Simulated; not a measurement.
# 1T-BiSeBr monolayer in a perpendicular field, part 2 of 4

Aim: how the 1T-BiSeBr monolayer screens a field along its normal, and what the field does to its bands. A positive field points along +c.

Plane-wave DFT, LDA, built-in PAW (the session's first sound run).

So far. Step 2 (Relaxation): The lattice constant a goes from 4.220 to 4.063 Å.

**3. Single point, field 0**

A sawtooth potential applies the field, turning back in the middle of the vacuum. With the dipole correction the typed value is the field outside the slab. The induced dipole is small, so the SCF threshold is tight.

The cell differs from the one that the last finished run ended in (c 37.005 → 21.436 Å).

File input.yaml:

```yaml
crystal:
  lattice:
    - [4.0629496417, 0.0, 0.0]
    - [-2.0314748208, 3.518617604, 0.0]
    - [0.0, 0.0, 21.4357235017]
  atoms:
    - { symbol: Br, position: [0.6666666667, 0.3333333333, 0.4198598661] }
    - { symbol: Bi, position: [0.0, 0.0, 0.5077276653] }
    - { symbol: Se, position: [0.3333333333, 0.6666666667, 0.5801401339] }
kpoints:
  mp_grid: { grid: [12, 12, 1] }
  band_path:
    path: [[0, 0, 0], [0.5, 0, 0], [0.33333333, 0.33333333, 0], [0, 0, 0]]
    npoints: 16
hamiltonian:
  xc: lda
scf:
  occupations: { method: fermi_dirac, width: 0.02585 }
  convergence: { dr2_threshold: 1.0e-10 }
efield:
  axis: 3
  dipole_correction: true
  ramp_position: 0.97
  ramp_width: 0.06
  amplitude: 0
output:
  dos: { projected: true, e_range: [-6, 5] }
  bader: true
  write_potential: true
  write_density: true
  volumetric_format: npy
  elf: true
```

Command:

```console
dft run input.yaml --threads 4 --pin off --max-ram 6144MiB --backend cpu --events-out ev --progress --plain --runs-dir out
```

Numbers of over 12 decimals in the logs are rounded to 6 here.

The program printed:

```text
[...]
Crystal: 3 atoms, lattice volume = 306.444 Å³
Basis set: ecut = 420 eV, 5975 PW (Γ)
Bands: 23, of which v1, the nominal top of the filled ones, is band 19 counted from 1 (18 counted from 0)
Symmetry: 6 space group operations
[...]
k-points: 19 of 144 (time reversal used)
[...]
SCF iter   1: F=—  HF=-20164.382894 eV  |F-HF|=—  |Δ(HF+E_count)|=         —  Δρ=2.47e-3  dr2=2.20e-2  ethr=1.77e-3  p=0.030 e·Å  D=1.78e-2 V/Å  ΔV_dip=-0.38 eV  dr2_dipole=2.78e-4  V_vac-E_F(+/−)=5.62/6.00 eV  ⟨swp⟩=9.9  Hψ=2660  notcnv=0
efield: sawtooth ramp at fractional position 0.9700 (set: `efield.ramp_position`, or a place that a band, a saddle search or an elastic batch's reference lends), width 0.0600; the density the first Hamiltonian is built on has a dipole p = 0.030 e·Å; the dipole correction subtracts the counter field D = 1.78e-2 V/Å, which shifts the + side's vacuum level by -0.38 eV against the − side's; the planar-averaged density in the ramp window peaks in size at 4.5e-6 e/Å³
[...]
SCF iter   2: F=—  HF=-20164.378482 eV  |F-HF|=—  |Δ(HF+E_count)|=   4.41e-3  Δρ=1.22e-3  dr2=2.46e-3  ethr=5.79e-5  p=0.022 e·Å  D=1.30e-2 V/Å  ΔV_dip=-0.28 eV  dr2_dipole=9.43e-6  V_vac-E_F(+/−)=5.56/5.84 eV  ⟨swp⟩=3.1  Hψ=847  notcnv=0
[...]
SCF iter  10: F=-20164.378283 eV  HF=-20164.378283 eV  |F-HF|=3.64e-11  |Δ(HF+E_count)|=  1.60e-10  Δρ=6.13e-8  dr2=1.48e-11  ethr=1.00e-12  p=0.022 e·Å  D=1.29e-2 V/Å  ΔV_dip=-0.28 eV  dr2_dipole=1.43e-12  V_vac-E_F(+/−)=5.53/5.81 eV  ⟨swp⟩=3.8  Hψ=1203  notcnv=0
SCF 1 converged in 10 iterations: F = -20164.378283 eV  dr2 = 1.48e-11
[...]
NSCF: frozen V_eff on 49 k-points
efield: sawtooth ramp at fractional position 0.9700 (kept from the solve that this one continues, or follows in the run), width 0.0600; the density the first Hamiltonian is built on has a dipole p = 0.022 e·Å; the dipole correction subtracts the counter field D = 1.29e-2 V/Å, which shifts the + side's vacuum level by -0.28 eV against the − side's; the planar-averaged density in the ramp window peaks in size at 3.3e-6 e/Å³
[...]
SCF converged after 10 iterations
Free energy (F): -20164.378283 eV
[...]
Internal energy: -20164.378283 eV  (E = F + TS)
E sigma→0 (E₀):  -20164.378283 eV
Fermi energy:    -1.981131 eV
Dipole field:    D = 0.012881 V/Å  (p = 0.021815 e·Å, saw-weighted, corrected)
Work function:   Φ+ = 5.5334 eV   Φ− = 5.8095 eV
Levels:          The Fermi level and band energies are counted from a zero that moves with the ramp; work functions are not
[...]
--- Band table (eV; the first three rows and the last of 19) ---
  k-point 0: bands = [... 15 lower, -4.2484, -3.4812, -3.4812, -3.1830, -1.2586, 0.1583, 0.1583, 3.0074]
  k-point 1: bands = [... 15 lower, -4.3523, -3.8621, -3.5089, -2.9060, -0.9044, 0.0777, 0.2752, 3.1465]
  k-point 2: bands = [... 15 lower, -4.6080, -4.1533, -3.5837, -2.7885, -0.5431, 0.3690, 0.5486, 3.3408]
  k-point 18: bands = [... 15 lower, -6.1861, -4.3318, -4.0843, -3.2137, 0.5771, 1.0153, 1.7082, 4.8103]
--- Bader charges: 3 sites ---
  site symbol  charge [e]  shift [e]
     0     Br     -0.4969     0.0000
     1     Bi      1.0985     0.0000
     2     Se     -0.6016     0.0000
  estimated error of the sums over rays = 2.6e-4 e
```

Run time: 7 s. Hardware: 4 threads of Intel Xeon 6975P-C (Granite Rapids), shared host; peak memory 0.8 GiB; 27 s of CPU time.

Numbers from this step:

| Quantity | Value |
| --- | --- |
| gap on the k-mesh | 1.505 eV |
| dipole along the normal | 0.02181 e·Å |
| gap along the path | 1.491 eV |
| smallest direct gap along the path | 1.911 eV |
| step between the vacuum levels | -0.2761 eV |
| ionisation energy, upper face | 6.302 eV |
| electron affinity, upper face | 4.811 eV |
| ionisation energy, lower face | 6.578 eV |
| gap, the smaller of path and mesh | 1.491 eV |

Running mean over a fixed 2.5 Å (it still follows the layers) of the planar mean; the ramp of the sawtooth is left out. Electron's electrostatic potential energy less the Fermi level against z:

```tsv
z (Å)	electron's electrostatic potential energy less the Fermi level (eV)
2.98	5.81
3.42	5.81
3.87	5.81
4.17	5.81
4.61	5.81
5.06	5.81
5.51	5.81
5.95	5.79
6.25	5.77
6.70	5.63
7.15	5.06
7.59	3.35
8.04	1.15
8.48	-0.473
8.78	-1.25
9.23	-3.10
9.68	-5.68
10.12	-6.97
10.57	-6.80
10.87	-6.71
11.31	-6.87
11.76	-6.07
12.21	-3.59
12.65	-0.799
12.95	0.560
13.40	2.19
13.84	3.56
14.29	4.69
14.74	5.31
15.18	5.48
15.48	5.51
15.93	5.53
16.37	5.53
16.82	5.53
17.27	5.53
17.57	5.53
18.01	5.53
18.46	5.53
```

The density of states has structure finer than the step of the table below, so its rows give means over 0.2 eV, whole bins alone (the curve runs from -6 to 2.71 eV). Peaks (eV: height): -4.76: 10.7, -2.39: 6.68, -2.22: 11.8, -2.17: 9.56, -2.09: 7.18, -1.97: 9.74, 2.57: 8.76.

Table of density of states by energy, zero at the Fermi level of the run, which the smearing sets inside the gap; means over each step:

energy (eV), density of states (states/eV a cell) and a bar:
```
     -5.2        0.0 
     -5.0        1.6 #######
     -4.8        3.6 #################
     -4.6        1.6 #######
     -4.4        2.0 #########
     -4.2        2.0 #########
     -4.0        2.3 ##########
     -3.8        3.0 ##############
     -3.6        3.6 #################
     -3.4        3.4 ################
     -3.2        2.2 ##########
     -3.0        1.9 #########
     -2.8        1.6 #######
     -2.6        1.2 ######
     -2.4        4.1 ###################
     -2.2        6.0 ############################
     -2.0        6.5 ##############################
     -1.8        3.1 ##############
     -1.6        2.3 ##########
     -1.4        1.8 ########
     -1.2        3.1 ##############
     -1.0        2.2 ##########
     -0.8        1.7 ########
     -0.6        0.0 
     -0.4        0.0 
     -0.2        0.0 
      0.0        0.0 
      0.2        0.0 
      0.4        0.0 
      0.6        0.0 
      0.8        0.1 
      1.0        0.2 #
      1.2        0.3 #
      1.4        0.4 ##
      1.6        1.2 #####
      1.8        2.4 ###########
      2.0        2.1 ##########
      2.2        2.2 ##########
      2.4        2.9 #############
      2.6        3.1 ##############
```

Projected DOS per atom over height of the atomic layer and energy from the Fermi level. Layers: Br Bi Se from below.

Values in states/eV, 22 rows by 3 columns, each cell a mean:
```
0.32 1.61 0.73
0.24 1.34 0.50
0.25 1.13 0.40
0.05 0.29 0.07
0.02 0.10 0.02
0.00 0.00 0.00
0.00 0.00 0.00
0.00 0.00 0.00
0.12 0.08 0.31
0.84 0.44 1.44
0.64 0.29 1.15
1.88 0.20 2.12
2.74 0.23 2.42
0.96 0.22 0.37
1.12 0.42 0.37
1.65 0.86 0.74
1.42 0.88 0.65
0.86 0.76 0.54
0.65 0.73 0.52
0.45 0.54 0.35
0.00 0.00 0.00
0.00 0.00 0.00
```
Columns: height of the atomic layer (Å) from 9 to 12.4 (not evenly spaced); rows upwards: energy from the Fermi level (eV) from -5.96 to 2.68.

Electronic bands along the path, in eV, zero at the Fermi level of the run, which the smearing sets inside the gap:

```tsv
point	band 16	band 17	band 18	band 19	band 20	band 21	band 22	band 23
Γ	-2.27	-1.50	-1.50	-1.20	0.72	2.14	2.14	4.99
halfway	-2.93	-2.19	-1.70	-1.04	1.58	2.81	2.93	5.37
M	-3.43	-2.23	-1.89	-1.68	1.74	3.10	3.20	4.86
halfway	-3.69	-2.28	-2.11	-1.31	2.48	2.75	3.38	5.47
K	-4.21	-2.35	-2.10	-1.23	2.56	3.00	3.69	6.79
halfway	-2.90	-2.25	-1.98	-0.89	2.16	2.47	3.07	5.59
Γ	-2.27	-1.50	-1.50	-1.20	0.72	2.14	2.14	4.99
```

The electronic bands as a text plot (rows in eV, shown from -5.1 to 4.9 only):

```
    4.6 |                    +
    4.2 |
    3.8 |                              +++++
    3.4 |               +++++++++++++++     +++++
    3.0 |          ++++++++++++++++  ++++++++++++++++++++
    2.6 |    ++++++                +++++++++++++++++++   +++
    2.2 |+++++++                +++                ++++++++++++++
    1.7 |          +++++++++++++                       +++
    1.3 |   +++++++                                       +++
    0.9 |+++                                                 ++++
    0.5 |
    0.1 |
   -0.3 |
   -0.7 |   *******                                 *********
   -1.1 |***       ***             *****************         ****
   -1.6 |************ *************                       *******
   -2.0 |   ****    *******************************************
   -2.4 |***********      ****************************   ********
   -2.8 |***********                                ***** *******
   -3.2 |    *** ************                   ****     ****
   -3.6 |       *    ****************        ***      ****
   -4.0 |        ***             ************    ******
   -4.5 |           **               **************
   -4.9 |             ***********************
         Γ                   M           K                      Γ
```

ELF in the ca plane at fractional y = 0.000, with atoms of Bi within 0.2 Å of it. It is the smooth field of the valence electrons, not physical close to the nuclei.

Ten even steps from '0' (0.00) to '9' (0.79), each cell a mean:
```
00000000000000013551135310000000000000000000
00000000000001112455454321100000000000000000
00000000000124432245543444321000000000000000
00000000001357875322334677653100000000000000
00000000002479998511136888864200000000000000
00000000002579998521136889874200000000000000
00000000001468987311235788763100000000000000
00000000000246653234434566532000000000000000
00000000000012222355554332210000000000000000
00000000000000012553245311000000000000000000
00000000000000013541325310000000000000000000
```
Columns run along c (16.0 Å, from fractional 0.17 to 0.92 of the cell), rows up along a (4.1 Å). Atoms in or near the plane, at fractional coordinates: Bi at (0.51, 0.00).

Valence density in the ca plane at fractional y = 0.000, with atoms of Bi within 0.2 Å of it. It is the smooth field of the valence electrons, not physical close to the nuclei.

Ten steps, logarithmic in the rise over the least value, from '0' (0.0 e/Å³) to '9' (7.5 e/Å³), each cell a mean:
```
00000000000000000000125899863100000000000000
00000000000000000001123678642110000000000000
00000000000000000011122345432211000000000000
00000000000000000122222222222221000000000000
00000000000000000123322111223322100000000000
00000000000000000123332111223322100000000000
00000000000000000122322122223321100000000000
00000000000000000112222333332221000000000000
00000000000000000001123566532110000000000000
00000000000000000000124789853110000000000000
00000000000000000000125899963100000000000000
```
Columns run along c (16.0 Å, from fractional 0.09 to 0.84 of the cell), rows up along a (4.1 Å). Atoms in or near the plane, at fractional coordinates: Bi at (0.51, 0.00).

Electrostatic potential energy in the ca plane at fractional y = 0.000, with atoms of Bi within 0.2 Å of it. With pseudopotentials it is smooth inside the atoms' cores, unlike the true potential.

Ten even steps from '0' (-42 eV) to '9' (4 eV), each cell a mean:
```
99999999999999998500002789999999999999999999
99999999999999998730015899999999999999999999
99999999999999999875567899999999999999999999
99999999999999999988888899999999999999999999
99999999999999889999999888999999999999999999
99999999999999889999999888999999999999999999
99999999999999999998888889999999999999999999
99999999999999999887778899999999999999999999
99999999999999999752136899999999999999999999
99999999999999998610003789999999999999999999
99999999999999998500001689999999999999999999
```
Columns run along c (16.0 Å, from fractional 0.17 to 0.92 of the cell; values clipped at the 3rd and 97th percentile), rows up along a (4.1 Å). Atoms in or near the plane, at fractional coordinates: Bi at (0.51, 0.00).

The gap is 1.49 eV, with the valence edge 6.30 eV and the conduction edge 4.81 eV under the upper vacuum level. Spin-orbit coupling, left out in this run, matters for the bands of elements this heavy.

**4. Single point, field 0.1 V/Å**

Edit input.yaml of step 3 so:

```diff
@@ -24,6 +24,4 @@
   ramp_width: 0.06
-  amplitude: 0
+  amplitude: 0.1
 output:
-  dos: { projected: true, e_range: [-6, 5] }
-  bader: true
   write_potential: true
@@ -31,2 +29 @@
   volumetric_format: npy
-  elf: true
```

The program printed:

```text
[...]
Crystal: 3 atoms, lattice volume = 306.444 Å³
Basis set: ecut = 420 eV, 5975 PW (Γ)
Bands: 23, of which v1, the nominal top of the filled ones, is band 19 counted from 1 (18 counted from 0)
Symmetry: 6 space group operations
[...]
k-points: 19 of 144 (time reversal used)
[...]
--- Band table (eV; the first three rows and the last of 19) ---
  k-point 0: bands = [... 15 lower, -4.2520, -3.4706, -3.4706, -3.1622, -1.2543, 0.1670, 0.1670, 3.0045]
  k-point 1: bands = [... 15 lower, -4.3545, -3.8507, -3.4997, -2.8915, -0.8985, 0.0861, 0.2839, 3.1494]
  k-point 2: bands = [... 15 lower, -4.6079, -4.1437, -3.5769, -2.7777, -0.5351, 0.3776, 0.5574, 3.3668]
  k-point 18: bands = [... 15 lower, -6.1840, -4.3336, -4.0754, -3.2087, 0.5868, 1.0262, 1.7171, 4.8430]
[key lines of the parts left out:]
SCF converged after 11 iterations
Free energy (F): -20164.382547 eV
Fermi energy:    -1.973484 eV
Dipole field:    D = 0.037476 V/Å  (p = 0.063466 e·Å, saw-weighted, corrected)
```

It took 3.6 s on 4 threads; peak memory 0.75 GiB.

The dipole is 0.0635 e·Å, 0.0417 e·Å from its value without field, and the gap 1.485 eV.

**5. Atoms held, field -0.1 V/Å**

Edit input.yaml of step 4 so:

```diff
@@ -24,3 +24,3 @@
   ramp_width: 0.06
-  amplitude: 0.1
+  amplitude: -0.1
 output:
```

The program printed:

```text
[...]
Crystal: 3 atoms, lattice volume = 306.444 Å³
Basis set: ecut = 420 eV, 5975 PW (Γ)
Bands: 23, of which v1, the nominal top of the filled ones, is band 19 counted from 1 (18 counted from 0)
Symmetry: 6 space group operations
[...]
k-points: 19 of 144 (time reversal used)
[...]
--- Band table (eV; the first three rows and the last of 19) ---
  k-point 0: bands = [... 15 lower, -4.2459, -3.4925, -3.4925, -3.2047, -1.2638, 0.1487, 0.1487, 2.7963]
  k-point 1: bands = [... 15 lower, -4.3510, -3.8743, -3.5188, -2.9212, -0.9113, 0.0683, 0.2657, 2.9070]
  k-point 2: bands = [... 15 lower, -4.6090, -4.1638, -3.5913, -2.8001, -0.5521, 0.3593, 0.5390, 3.1308]
  k-point 18: bands = [... 15 lower, -6.1892, -4.3308, -4.0939, -3.2195, 0.5665, 1.0035, 1.6985, 4.7701]
[key lines of the parts left out:]
SCF converged after 11 iterations
Free energy (F): -20164.378185 eV
Fermi energy:    -1.989603 eV
Dipole field:    D = -0.011729 V/Å  (p = -0.019864 e·Å, saw-weighted, corrected)
```

Run time: 3.5 s. Hardware: 4 threads; peak memory 0.74 GiB.

The dipole is -0.0199 e·Å, -0.0417 e·Å from its value without field, and the gap 1.497 eV.

**6. Single point, field 0.5 V/Å**

Edit input.yaml of step 5 so:

```diff
@@ -24,3 +24,3 @@
   ramp_width: 0.06
-  amplitude: -0.1
+  amplitude: 0.5
 output:
```

The program printed:

```text
[...]
Crystal: 3 atoms, lattice volume = 306.444 Å³
Basis set: ecut = 420 eV, 5975 PW (Γ)
Bands: 23, of which v1, the nominal top of the filled ones, is band 19 counted from 1 (18 counted from 0)
Symmetry: 6 space group operations
[...]
k-points: 19 of 144 (time reversal used)
[...]
--- Band table (eV; the first three rows and the last of 19) ---
  k-point 0: bands = [... 15 lower, -4.2762, -3.4360, -3.4360, -3.0876, -1.2464, 0.1936, 0.1936, 1.8417]
  k-point 1: bands = [... 15 lower, -4.3737, -3.8118, -3.4702, -2.8416, -0.8839, 0.1094, 0.3107, 1.9334]
  k-point 2: bands = [... 15 lower, -4.6180, -4.1129, -3.5568, -2.7420, -0.5138, 0.4005, 0.5844, 2.1852]
  k-point 18: bands = [... 15 lower, -6.1847, -4.3492, -4.0479, -3.1969, 0.6157, 1.0597, 1.7436, 4.8683]
[key lines of the parts left out:]
SCF converged after 12 iterations
Free energy (F): -20164.441232 eV
Fermi energy:    -1.951212 eV
Dipole field:    D = 0.135784 V/Å  (p = 0.229952 e·Å, saw-weighted, corrected)
```

It took 3.8 s on 4 threads; peak memory 0.75 GiB.

The dipole is 0.230 e·Å, 0.208 e·Å from its value without field, and the gap 1.459 eV.

**7. Atoms held, field -0.3 V/Å**

Edit input.yaml of step 6 so:

```diff
@@ -24,4 +24,6 @@
   ramp_width: 0.06
-  amplitude: 0.5
+  amplitude: -0.3
 output:
+  dos: { projected: true, e_range: [-6, 5] }
+  bader: true
   write_potential: true
@@ -29 +31,2 @@
   volumetric_format: npy
+  elf: true
```

The program printed:

```text
[...]
Crystal: 3 atoms, lattice volume = 306.444 Å³
Basis set: ecut = 420 eV, 5975 PW (Γ)
Bands: 23, of which v1, the nominal top of the filled ones, is band 19 counted from 1 (18 counted from 0)
Symmetry: 6 space group operations
[...]
k-points: 19 of 144 (time reversal used)
[...]
k-point 2: bands = [... 15 lower, -4.6144, -4.1871, -3.6085, -2.8256, -0.5735, 0.3364, 0.5172, 2.5210]
  k-point 18: bands = [... 15 lower, -6.1981, -4.3314, -4.1155, -3.2336, 0.5425, 0.9767, 1.6764, 4.6675]
--- Bader charges: 3 sites ---
  site symbol  charge [e]  shift [e]
     0     Br     -0.4802     0.0000
     1     Bi      1.1039     0.0000
     2     Se     -0.6237     0.0000
  estimated error of the sums over rays = 2.6e-4 e
[key lines of the parts left out:]
SCF converged after 12 iterations
Free energy (F): -20164.390504 eV
Fermi energy:    -2.009057 eV
Dipole field:    D = -0.061032 V/Å  (p = -0.103358 e·Å, saw-weighted, corrected)
```

It took 7.3 s on 4 threads; peak memory 0.78 GiB; 28 s of CPU time.

The dipole is -0.103 e·Å, -0.125 e·Å from its value without field, and the gap 1.509 eV.

**8. Response, atoms held**

This step: plane-wave DFT, LDA, built-in PAW; response to a field along the normal, atoms held.

The dipoles give the slope, and the difference of two potentials shows where the field is screened.

This step gave:

* equivalent conductor thickness p/(ε₀AE): 5.274 Å
* distance between the outer atoms: 3.436 Å

Table of dipole of the cell by applied field:

```tsv
applied field (V/Å)	dipole of the cell (e·Å)
-0.300	-0.103
-0.100	-0.0199
0.000	0.0218
0.100	0.0635
0.500	0.230
```

Local field over the applied field, running mean. From the potentials at -0.1 and 0.1 V/Å; running mean over 2.5 Å. Local field over applied field against z:

```tsv
z (Å)	local field over applied field
4.02	1.000
4.32	1.000
4.76	0.999
5.06	0.998
5.51	0.993
5.81	0.986
6.25	0.963
6.55	0.932
6.85	0.881
7.29	0.767
7.59	0.673
8.04	0.521
8.34	0.419
8.78	0.278
9.08	0.202
9.38	0.145
9.82	0.0956
10.12	0.0748
10.57	0.0526
10.87	0.0456
11.31	0.0458
11.61	0.0538
12.06	0.0914
12.36	0.144
12.65	0.222
13.10	0.369
13.40	0.475
13.84	0.633
14.14	0.731
14.59	0.853
14.89	0.911
15.18	0.949
15.63	0.979
15.93	0.989
16.37	0.996
16.67	0.998
17.12	0.999
17.42	1.000
```

Electrons, planar mean, per unit field. The induced electron density by z:

```tsv
z (Å)	induced electron density (e/Å³ per V/Å)
4.5	1.8e-6
5.0	6.9e-6
5.5	2.5e-5
6.0	8.8e-5
6.5	2.9e-4
7.0	8.5e-4
7.5	0.00209
8.0	0.00341
8.5	0.00232
9.0	8.9e-4
9.5	3.7e-4
10.0	-2.2e-4
10.5	6.2e-5
11.0	7.8e-4
11.5	2.0e-4
12.0	-7.1e-4
12.5	-0.00108
13.0	-0.00239
13.5	-0.00332
14.0	-0.00215
14.5	-9.7e-4
15.0	-3.6e-4
15.5	-1.2e-4
16.0	-3.9e-5
16.5	-1.2e-5
17.0	-3.5e-6
```

The smaller of the gaps on the path and on the k-mesh, counted as 0 under 0.03 eV. Gap against applied field:

```tsv
applied field (V/Å)	gap (eV)
-0.300	1.51
-0.100	1.50
0.000	1.49
0.100	1.49
0.500	1.46
```

By hand: between -0.1 and 0.1 V/Å the dipole changes by 0.08333 e·Å, a slope of 0.4166 e·Å²/V. A perfect conductor of thickness t has p = ε₀AEt, so t = 180.95 × 0.4166 / 14.296 = 5.27 Å (e/ε₀ = 180.95 V·Å, A in Å²).

The induced dipole is that of a conductor 5.27 Å thick.

[end of part 2 of 4]

[Logs are printed without paths, hosts, clocks, repeated set-up lines and the standing remarks that a program may print on its own settings, such as how far it seeks lower states.]

[Hosts, paths, dates, database ids (printed as entryN), source tags and the programs' standing remarks are cut or masked in the printed files.]

[Maps of the electrostatic potential energy from the program leave out the sawtooth potential of an applied field or a dipole correction, so their vacuum need not be flat; planar profiles and work functions include it.]

[The density of states shown here was stored with 400 of the rows of the run's finer table, so its peaks can read low, often by over a quarter, or be missed, and its means over a window can be off by a tenth or more.]
